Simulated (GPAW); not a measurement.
# Screening of a field by In2Te2 monolayer, part 2 of 2

Wanted: the out-of-plane polarisability of In2Te2 monolayer.

GPAW 26.7.0; GPAW, PAW setups; layer in a repeated cell with vacuum, relaxation of atoms and in-plane cell (the session's first sound run).

So far. Step 9 (In a field): The dipole is now 0.144 e Å, against 9.2e-5 in the run without a field.

### Step 10. Field on

Level of this step: GPAW, PAW setups; slab in vacuum (GPAW).

Input file run.py:

```python
import json
import numpy as np
from ase import Atoms
from gpaw import GPAW, PW
from gpaw.external import ConstantElectricField

slab = Atoms(
    ['Te', 'In', 'In', 'Te'],
    positions=[
        [-0.00000, 2.52067, 8.00000],
        [-0.00000, 0.00000, 9.38422],
        [0.00000, 0.00000, 12.20074],
        [0.00000, 2.52067, 13.58494]],
    cell=[[4.36592, -0.0, 0.0], [-2.18296, 3.781, 0.0], [0.0, 0.0, 21.5849]],
    pbc=[True, True, False])

slab.calc = GPAW(mode=PW(400), xc='PBE', kpts={'size': (9, 9, 1), 'gamma': True},
                 occupations={'name': 'fermi-dirac', 'width': 0.05}, nbands='160%',
                 convergence={'density': 1e-05}, maxiter=200,
                 poissonsolver={'dipolelayer': 'xy'},
                 external=ConstantElectricField(0.3, [0, 0, 1]),
                 symmetry={'tolerance': 1e-3}, txt='slab.txt')
result = {}
energy = slab.get_potential_energy()
fermi = slab.calc.get_fermi_level()
v = slab.calc.get_electrostatic_potential().mean((0, 1)) - fermi
n = slab.calc.get_pseudo_density().mean((0, 1))
L = slab.cell[2, 2]
z = np.arange(len(v)) * L / len(v)
low, high = slab.positions[:, 2].min(), slab.positions[:, 2].max()
below, above = np.interp([low - 5.8, high + 5.8], z, v)
slopes = [np.interp(x, z, np.gradient(v, z)) for x in (low - 5.8, high + 5.8)]
eps = np.array([[slab.calc.get_eigenvalues(k, s) for k in range(len(slab.calc.get_ibz_k_points()))]
                for s in range(slab.calc.get_number_of_spins())]) - fermi
top, bottom = eps[eps < 0].max(), eps[eps > 0].min()
dipole = slab.get_dipole_moment()[2]
print(f'energy {energy:.4f} eV, Fermi level {fermi:.4f} eV, dipole {dipole:.5f} e A')
print(f'potential 5.8 A off the faces, from the Fermi level: lower {below:.4f} eV, upper {above:.4f} eV')
print(f'slope of the potential there: lower {slopes[0]:.5f}, upper {slopes[1]:.5f} eV/A')
print(f'nearest levels on the mesh: {top:.4f} and {bottom:.4f} eV')
print('magnetic moment', round(slab.get_magnetic_moment(), 3))
result.update(energy=energy, fermi=fermi, dipole=dipole, below=below, above=above, slopes=slopes, edges=[top, bottom],
              z=z.tolist(), v=v.tolist(), n=n.tolist(), positions=slab.positions.tolist(),
              forces=slab.get_forces(apply_constraint=False).tolist(), moments=slab.get_magnetic_moments().tolist())
json.dump(result, open('result.json', 'w'))
```

Launch:

```bash
> OMP_NUM_THREADS=1 OPENBLAS_NUM_THREADS=1 python run.py
```

The program printed:

```text
energy -13.0849 eV, Fermi level -0.9797 eV, dipole 0.21585 e A
potential 5.8 A off the faces, from the Fermi level: lower 5.8702 eV, upper 3.5041 eV
slope of the potential there: lower -0.00003, upper -0.00001 eV/A
nearest levels on the mesh: -0.7441 and 0.6342 eV
magnetic moment 0.0
```

The job ended after 2.6 min (1 thread of Arm Neoverse V2, shared host; peak memory 0.41 GiB).

The electrostatic potential energy of an electron (without an applied field's), less the Fermi level, planar mean oscillates, so the rows of the table below give means over windows of 2.05 Å about each position, cut where the curve ends. Its maxima inside the range that stand out by 2 % of the span (Å: eV): 1.6: 5.87, 8.7: -5.63, 10.8: 2.47, 12.8: -6.78. Its minima: 8.0: -12.2, 9.4: -10.2, 12.2: -11.0, 13.6: -13.8.

Table of electrostatic potential energy of an electron (without an applied field's), less the Fermi level, planar mean by z; means over each step:

z (Å), electrostatic potential energy of an electron (without an applied field's), less the Fermi level, planar mean (eV) and a bar from the least value:
```
     1.02        5.8 ##############################
     3.07        5.9 ##############################
     5.12        5.8 ##############################
     7.17       -1.3 ###############
     9.22       -6.6 #####
    11.28       -1.8 ##############
    13.32       -9.0 
    15.37        2.6 #######################
    17.42        3.5 #########################
    19.47        3.5 #########################
```

The dipole is now 0.216 e Å, against 9.2e-5 in the run without a field.

### Step 11. The series

The members are put on one axis.

This step: induced dipole against applied field (GPAW 26.7.0).

Dipole along the normal against field:

```tsv
field (V/Å)	dipole along the normal (e·Å)
-0.200	-0.144
-0.100	-0.0719
-0.050	-0.0360
0.000	9.2e-5
0.050	0.0360
0.100	0.0719
0.200	0.144
0.300	0.216
```

### Step 12. A changed run

One more run, with changed settings.

This step: GPAW, PAW setups; slab in vacuum (GPAW 26.7.0).

Edit run.py of step 10 so:

```diff
@@ -4,3 +4,2 @@
 from gpaw import GPAW, PW
-from gpaw.external import ConstantElectricField
 
@@ -18,5 +17,4 @@
                  occupations={'name': 'fermi-dirac', 'width': 0.05}, nbands='160%',
-                 convergence={'density': 1e-05}, maxiter=200,
+                 convergence={'density': 1e-05}, maxiter=50,
                  poissonsolver={'dipolelayer': 'xy'},
-                 external=ConstantElectricField(0.3, [0, 0, 1]),
                  symmetry={'tolerance': 1e-3}, txt='slab.txt')
@@ -30,4 +28,4 @@
 low, high = slab.positions[:, 2].min(), slab.positions[:, 2].max()
-below, above = np.interp([low - 5.8, high + 5.8], z, v)
-slopes = [np.interp(x, z, np.gradient(v, z)) for x in (low - 5.8, high + 5.8)]
+below, above = np.interp([low - 1.0, high + 1.0], z, v)
+slopes = [np.interp(x, z, np.gradient(v, z)) for x in (low - 1.0, high + 1.0)]
 eps = np.array([[slab.calc.get_eigenvalues(k, s) for k in range(len(slab.calc.get_ibz_k_points()))]
@@ -37,3 +35,3 @@
 print(f'energy {energy:.4f} eV, Fermi level {fermi:.4f} eV, dipole {dipole:.5f} e A')
-print(f'potential 5.8 A off the faces, from the Fermi level: lower {below:.4f} eV, upper {above:.4f} eV')
+print(f'potential 1.0 A off the faces, from the Fermi level: lower {below:.4f} eV, upper {above:.4f} eV')
 print(f'slope of the potential there: lower {slopes[0]:.5f}, upper {slopes[1]:.5f} eV/A')
```

The program printed:

```text
energy -13.0526 eV, Fermi level -0.9736 eV, dipole 0.00009 e A
potential 1.0 A off the faces, from the Fermi level: lower 1.9388 eV, upper 1.9309 eV
slope of the potential there: lower -7.36846, upper 7.36777 eV/A
nearest levels on the mesh: -0.7442 and 0.6346 eV
magnetic moment 0.0
```

Run time: 46 s. Hardware: 1 thread; peak memory 0.25 GiB.

The run finished. A setting was moved off its sound value on purpose, so it serves as a test and not as the result.

The fault put into the input: the potential probed 1 A off the face (probe = 1.0).

### Step 13. Outcome

```json
{
  "work function, upper and lower face (Fermi level placed in the gap by the smearing)": "4.673 and 4.681 eV",
  "ionisation energy from the upper face (highest filled level on the mesh)": "5.42 eV",
  "electron affinity from the upper face (lowest empty Kohn-Sham level on the mesh)": "4.04 eV",
  "dipole along the normal": "9.2e-5 e Å, near the numerical noise",
  "induced dipole per field": "0.719 e Å per V/Å",
  "out-of-plane polarisability per area, α/(ε0 A)": "7.89 Å"
}
```

The field induces 0.719 e Å per V/Å, a polarisable thickness α/(ε0 A) of 7.89 Å beside 5.58 Å between the outermost nuclei. A perfect conductor would give the distance between its two image planes; a dielectric of thickness t gives t(1 - 1/ε). The levels nearest the Fermi level on the mesh lie 1.38 eV apart, so the slab is gapped there: the smearing puts the Fermi level inside the gap, and from either face the ionisation energy is the work function plus 0.74 eV. Both are Kohn-Sham levels on the mesh, and semilocal gaps are too small, so the affinity tends to come out too large and the ionisation energy too small. The induced dipole is linear in the field over this range. With elements this heavy, spin-orbit coupling can move band edges by tenths of an eV. The layer's cell and atoms come from the relaxation; spin-orbit coupling and temperature are left out.

[Logs are printed without paths, hosts, clocks, repeated set-up lines and the standing remarks that a program may print on its own settings, such as how far it seeks lower states.]

[Hosts, paths, dates, database ids (printed as entryN), source tags and the programs' standing remarks are cut or masked in the printed files.]
